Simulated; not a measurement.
Records of electronic-structure calculations.

```
Work function of Cu(100): what the settings cost and change
1.0
     2.55266    0.00000    0.00000
     0.00000    2.55266    0.00000
     0.00000    0.00000   28.83000
Cu
7
Direct
  0.00000 0.00000 0.31217
  0.50000 0.50000 0.37478
  0.00000 0.00000 0.43739
  0.50000 0.50000 0.50000
  0.00000 0.00000 0.56261
  0.50000 0.50000 0.62522
  0.00000 0.00000 0.68783
# method: plane-wave DFT, PBE, built-in PAW (and 7 further levels or steps)
# program: unnamed code
# settings of one run: metal Cu, face 100, setting PBE, built-in PAW (420 eV)
# cost: 10 runs, 21 min in all on 4 threads of Arm Neoverse N1, shared host (the runs of this entry)
# notes: The program’s warnings: xc potential rough in thin density. The ladder’s slabs use the tabulated experimental lattice constant (two decimals; a low-temperature value for the alkali metals).
# work function, PBE, built-in PAW (420 eV): 4.541 eV
# work function, LDA, built-in PAW (420 eV): 4.901 eV
# work function, RPBE, built-in PAW (420 eV): 4.365 eV
# work function, r2SCAN, built-in PAW (500 eV): 4.543 eV
# work function, LDA, norm-conserving (1252 eV): 4.917 eV
# work function, PBE, all layers relaxed: 4.524 eV
```

[Logs are printed without paths, hosts, clocks, repeated set-up lines and the standing remarks that a program may print on its own settings, such as how far it seeks lower states.]

[Hosts, paths, dates, database ids (printed as entryN), source tags and the programs' standing remarks are cut or masked in the printed files.]

[Maps of the electrostatic potential energy from the program leave out the sawtooth potential of an applied field or a dipole correction, so their vacuum need not be flat; planar profiles and work functions include it.]
